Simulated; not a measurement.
Entries from a set of simulations; values are calculated unless marked as measured.

## Surface bands of Au(111), 11 layers

The cell holds 11 atoms: 11 Au. Cell: a = 2.885 Å, b = 2.885 Å, c = 41.556 Å, α = 90.0°, β = 90.0°, γ = 60.0°. Vacuum lies along c.

```xyz
11
Lattice="2.8850 0.0000 0.0000 1.4425 2.4985 0.0000 0.0000 0.0000 41.5559" Properties=species:S:1:pos:R:3
Au    2.8850    1.6657    8.6440
Au    0.0000    0.0000   11.1490
Au    1.4425    0.8328   13.6071
Au    2.8850    1.6657   16.0668
Au    0.0000    0.0000   18.4224
Au    1.4425    0.8328   20.7779
Au    2.8850    1.6657   23.1335
Au    0.0000    0.0000   25.4891
Au    1.4425    0.8328   27.9488
Au    2.8850    1.6657   30.4068
Au    0.0000    0.0000   32.9119
```

- method: plane-wave DFT, PBE, built-in PAW (and 1 further level or step)
- program: unnamed code
- settings of one run: cutoff 420 eV, 18×18×1 k-mesh, Fermi-Dirac occupations, smearing width 0.05 eV, surface Au(111), 11 layers, PAW set soft 2
- cost: 5 runs, 53 min in all on 4 threads of Arm Neoverse V1, shared host (the runs of this entry)
- notes: The program’s warnings: xc potential rough in thin density. The slab has an inversion centre, so with spin-orbit coupling every level stays doubly degenerate, and a Rashba splitting of one face can’t be read off as a split pair. The in-plane lattice is held at a typed value, so part of the relaxation answers the strain against the functional’s own lattice constant. Image-potential states are missing at this level, since the potential falls off too fast in the vacuum.
- work function: 5.27 eV
- surface-weighted level nearest the Fermi level at the zone centre: -0.315 eV
- surface-weighted level nearest the Fermi level at M: -1.32 eV

7 levels at the symmetry points, from 3 eV under the Fermi level to 2.0 eV over it, pass the bound for weight on the outer layers; the nearest lies at -0.32 eV at Γ. Levels are listed where the outer two layers of both faces together hold 0.3 more of the projected weight than an even spread would give them (0.9 at most); these levels are without spin-orbit coupling; free-electron-like surface states are only partly caught by such projections, and levels that are merely confined by the slab can pass too.

[Logs are printed without paths, hosts, clocks, repeated set-up lines and the standing remarks that a program may print on its own settings, such as how far it seeks lower states.]

[Hosts, paths, dates, database ids (printed as entryN), source tags and the programs' standing remarks are cut or masked in the printed files.]

[Maps of the electrostatic potential energy from the program leave out the sawtooth potential of an applied field or a dipole correction, so their vacuum need not be flat; planar profiles and work functions include it.]
